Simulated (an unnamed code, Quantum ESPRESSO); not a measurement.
# Complex bands of CsBr, caesium chloride type, lattice constant set to 4.205 Å, part 3 of 4

How good a tunnel barrier is CsBr, caesium chloride type, lattice constant set to 4.205 Å?

Quantum ESPRESSO 7.5; plane-wave DFT, PBE, GBRV ultrasoft pseudopotentials; cross-check by the unnamed code with PAW datasets.

So far. Step 2 (SCF with pw.x): The run needed 7 iterations to bring the estimated error under 1e-09 Ry.

The structure was built from a prototype and need not be the compound's stable phase.

### 4. Complex band structure, with nz1 = 11

Level of this step: complex band structure by pwcond; plane-wave DFT, PBE, GBRV ultrasoft pseudopotentials (Quantum ESPRESSO).

How much does a setting matter? One run is repeated with a change.

Input file cbs.w.in:

```
&inputcond
  outdir = './out'
  prefixl = 'scf'
  band_file = 'cbs.w'
  ikind = 0
  ewind = 4.0
  epsproj = 1e-05
  nz1 = 11
  energy0 = 6.9
  denergy = -0.23
/
4
  0.00000000 0.00000000 1.00000000
  0.50000000 0.00000000 1.00000000
  0.50000000 0.50000000 1.00000000
  0.25000000 0.00000000 1.00000000
40
```

Command:

```sh
OMP_NUM_THREADS=1 mpirun -n 2 pwcond.x -in cbs.w.in > cbs.w.out
```

Log:

```text
[banner, memory and clock lines left out]
Program PWCOND v.7.5 starts
[citation notice left out]

[...]
./out/scf.save/

     IMPORTANT: XC functional enforced from input :
     Exchange-correlation= PBE
                           (   1   4   3   4   0   0   0)
     Any further DFT definition will be discarded
     Please, verify this is what you really want

     Reading collected, re-writing distributed wavefunctions

===== INPUT FILE containing the left lead =====

     GEOMETRY:

     lattice parameter (alat)  =       7.9463  a.u.
     the volume                =     501.7583 (a.u.)^3
     the cross section         =      63.1437 (a.u.)^2
     l of the unit cell        =       1.0000 (alat)
     number of atoms/cell      =            2
     number of atomic types    =            2

     crystal axes: (cart. coord. in units of alat)
               a(1) = (  1.0000  0.0000  0.0000 )
               a(2) = (  0.0000  1.0000  0.0000 )
               a(3) = (  0.0000  0.0000  1.0000 )

   Cartesian axes

     site n.     atom                  positions (alat units)
          1        Cs     tau(  1)=(  0.0000  0.0000  1.0000  )
          2        Br     tau(  2)=(  0.5000  0.5000  0.5000  )

     nr1s                      =           32
     nr2s                      =           32
     nr3s                      =           32
     nr1sx                     =           32
     nr2sx                     =           32
     nr3sx                     =           32
     nr1                       =           36
     nr2                       =           36
     nr3                       =           36
     nr1x                      =           36
     nr2x                      =           36
     nr3x                      =           36

 _______________________________
  Radii of nonlocal spheres:

     type       ibeta     ang. mom.          radius (alat units)
       Cs         1         0                    0.2915
       Cs         2         0                    0.2915
       Cs         3         1                    0.2915
       Cs         4         1                    0.2915
       Cs         5         2                    0.2915
       Cs         6         2                    0.2915
       Br         1         0                    0.2531
       Br         2         0                    0.2531
       Br         3         1                    0.2531
       Br         4         1                    0.2531
       Br         5         2                    0.2531
       Br         6         2                    0.2531
----- General information -----

----- Complex band structure calculation -----

     nrx                       =           32
     nry                       =           32
     nz1                       =           11

     energy0               =         6.9E+00
     denergy               =        -2.3E-01
     nenergy               =         40
     ecut2d                =         4.0E+01
     ewind                 =         4.0E+00
     epsproj               =         1.0E-05

     number of k_|| points=    4
                       cryst. coord.
        k(    1) = (   0.0000000   0.0000000), wk =   0.2500000
        k(    2) = (   0.5000000   0.0000000), wk =   0.2500000
        k(    3) = (   0.5000000   0.5000000), wk =   0.2500000
        k(    4) = (   0.2500000   0.0000000), wk =   0.2500000
----- Information about left lead -----

     nocros                   =           18
     noins                    =           18
     norb                     =           54
     norbf                    =           54
     nrz                      =           32

      iorb      type   ibeta   ang. mom.   m       position (alat)
        1        1       1        0        1   taunew(   1)=(  0.0000  0.0000  0.0000)
        2        1       2        0        1   taunew(   2)=(  0.0000  0.0000  0.0000)
[...]
54        1       6        2        5   taunew(  54)=(  0.0000  0.0000  1.0000)
    k slab    z(k)  z(k+1)     crossing(iorb=1,norb)
    1   0.0000 0.0312 0.0312   111111111111111111000000000000000000000000000000000000
    2   0.0312 0.0625 0.0312   111111111111111111000000000000000000000000000000000000
[...]
32   0.9688 1.0000 0.0312   000000000000000000000000000000000000111111111111111111
 ngper, shell number =          193          29
 ngper, n2d =          193         121
---  E-Ef =    6.9000000  k =    0.0000000   0.0000000
---  ie =          1  ik =          1
 Nchannels of the left tip =            2
 Right moving states:
   k1(2pi/a)   k2(2pi/a)   E-Ef (eV)
   0.3175810   0.0000000   6.9000000
   0.3444242   0.0000000   6.9000000
 Left moving states:
   k1(2pi/a)   k2(2pi/a)   E-Ef (eV)
  -0.3175810   0.0000000   6.9000000
  -0.3444241   0.0000000   6.9000000

---  E-Ef =    6.6700000  k =    0.0000000   0.0000000
---  ie =          2  ik =          1
 Nchannels of the left tip =            2
 Right moving states:
   k1(2pi/a)   k2(2pi/a)   E-Ef (eV)
   0.2952501   0.0000000   6.6700000
   0.3147906   0.0000000   6.6700000
 Left moving states:
   k1(2pi/a)   k2(2pi/a)   E-Ef (eV)
  -0.2952502   0.0000000   6.6700000
  -0.3147906   0.0000000   6.6700000
[... further energies and points left out ...]
---  E-Ef =   -1.8400000  k =    0.2500000   0.0000000
---  ie =         39  ik =          4
 Nchannels of the left tip =            0
 Right moving states:
   k1(2pi/a)   k2(2pi/a)   E-Ef (eV)
 Left moving states:
   k1(2pi/a)   k2(2pi/a)   E-Ef (eV)

---  E-Ef =   -2.0700000  k =    0.2500000   0.0000000
---  ie =         40  ik =          4
 Nchannels of the left tip =            0
 Right moving states:
   k1(2pi/a)   k2(2pi/a)   E-Ef (eV)
 Left moving states:
   k1(2pi/a)   k2(2pi/a)   E-Ef (eV)

[...]
```

Beside the run it was changed from:

```tsv
quantity	this run	unchanged run	difference
peak of the smallest κ at the zone centre (Å⁻¹)	0.314	0.314	0
peak of the smallest κ at (1/2, 0) (Å⁻¹)	0.52	0.52	0
peak of the smallest κ at (1/2, 1/2) (Å⁻¹)	0.346	0.346	0
```

The physical values in this table stay within 0.05 %.

### 5. Complex bands with pwcond.x, with nenergy = 0

Another try, with an input changed as a hurried user might.

Input file cbs.bad.in:

```
&inputcond
  outdir = './out'
  prefixl = 'scf'
  band_file = 'cbs.bad'
  ikind = 0
  ewind = 4.0
  epsproj = 1e-05
  nz1 = 7
  energy0 = 6.9
  denergy = -0.23
/
4
  0.00000000 0.00000000 1.00000000
  0.50000000 0.00000000 1.00000000
  0.50000000 0.50000000 1.00000000
  0.25000000 0.00000000 1.00000000
0
```

Command:

```sh
OMP_NUM_THREADS=1 mpirun -n 2 pwcond.x -in cbs.bad.in > cbs.bad.out
```

Log:

```text
[banner, memory and clock lines left out]
Program PWCOND v.7.5 starts
[citation notice left out]

[...]
./out/scf.save/

     IMPORTANT: XC functional enforced from input :
     Exchange-correlation= PBE
                           (   1   4   3   4   0   0   0)
     Any further DFT definition will be discarded
     Please, verify this is what you really want

     Reading collected, re-writing distributed wavefunctions

===== INPUT FILE containing the left lead =====

     GEOMETRY:

     lattice parameter (alat)  =       7.9463  a.u.
     the volume                =     501.7583 (a.u.)^3
     the cross section         =      63.1437 (a.u.)^2
     l of the unit cell        =       1.0000 (alat)
     number of atoms/cell      =            2
     number of atomic types    =            2

     crystal axes: (cart. coord. in units of alat)
               a(1) = (  1.0000  0.0000  0.0000 )
               a(2) = (  0.0000  1.0000  0.0000 )
               a(3) = (  0.0000  0.0000  1.0000 )

   Cartesian axes

     site n.     atom                  positions (alat units)
          1        Cs     tau(  1)=(  0.0000  0.0000  1.0000  )
          2        Br     tau(  2)=(  0.5000  0.5000  0.5000  )

     nr1s                      =           32
     nr2s                      =           32
     nr3s                      =           32
     nr1sx                     =           32
     nr2sx                     =           32
     nr3sx                     =           32
     nr1                       =           36
     nr2                       =           36
     nr3                       =           36
     nr1x                      =           36
     nr2x                      =           36
     nr3x                      =           36

 _______________________________
  Radii of nonlocal spheres:

     type       ibeta     ang. mom.          radius (alat units)
       Cs         1         0                    0.2915
       Cs         2         0                    0.2915
       Cs         3         1                    0.2915
       Cs         4         1                    0.2915
       Cs         5         2                    0.2915
       Cs         6         2                    0.2915
       Br         1         0                    0.2531
       Br         2         0                    0.2531
       Br         3         1                    0.2531
       Br         4         1                    0.2531
       Br         5         2                    0.2531
       Br         6         2                    0.2531
----- General information -----

----- Complex band structure calculation -----

     nrx                       =           32
     nry                       =           32
     nz1                       =            7

     energy0               =         6.9E+00
     denergy               =        -2.3E-01
     nenergy               =          0
     ecut2d                =         4.0E+01
     ewind                 =         4.0E+00
     epsproj               =         1.0E-05

     number of k_|| points=    4
                       cryst. coord.
        k(    1) = (   0.0000000   0.0000000), wk =   0.2500000
        k(    2) = (   0.5000000   0.0000000), wk =   0.2500000
        k(    3) = (   0.5000000   0.5000000), wk =   0.2500000
        k(    4) = (   0.2500000   0.0000000), wk =   0.2500000
----- Information about left lead -----

     nocros                   =           18
     noins                    =           18
     norb                     =           54
     norbf                    =           54
     nrz                      =           32

      iorb      type   ibeta   ang. mom.   m       position (alat)
        1        1       1        0        1   taunew(   1)=(  0.0000  0.0000  0.0000)
        2        1       2        0        1   taunew(   2)=(  0.0000  0.0000  0.0000)
[...]
54        1       6        2        5   taunew(  54)=(  0.0000  0.0000  1.0000)
    k slab    z(k)  z(k+1)     crossing(iorb=1,norb)
    1   0.0000 0.0312 0.0312   111111111111111111000000000000000000000000000000000000
    2   0.0312 0.0625 0.0312   111111111111111111000000000000000000000000000000000000
[...]
32   0.9688 1.0000 0.0312   000000000000000000000000000000000000111111111111111111
 ngper, shell number =          193          29
 ngper, n2d =          193         116
 ngper, shell number =          196          43
 ngper, n2d =          196         120
 ngper, shell number =          208          25
 ngper, n2d =          208         123
 ngper, shell number =          198          80
 ngper, n2d =          198         118

[...]
```

The run finished, but its numbers are not taken as the system's. The fault: no energies.

(Part 3 of 4 ends here.)

[Logs are printed without paths, hosts, clocks, repeated set-up lines and the standing remarks that a program may print on its own settings, such as how far it seeks lower states.]

[Hosts, paths, dates, database ids (printed as entryN), source tags and the programs' standing remarks are cut or masked in the printed files.]

[Maps of the electrostatic potential energy from the unnamed code leave out the sawtooth potential of an applied field or a dipole correction, so their vacuum need not be flat; planar profiles and work functions include it.]
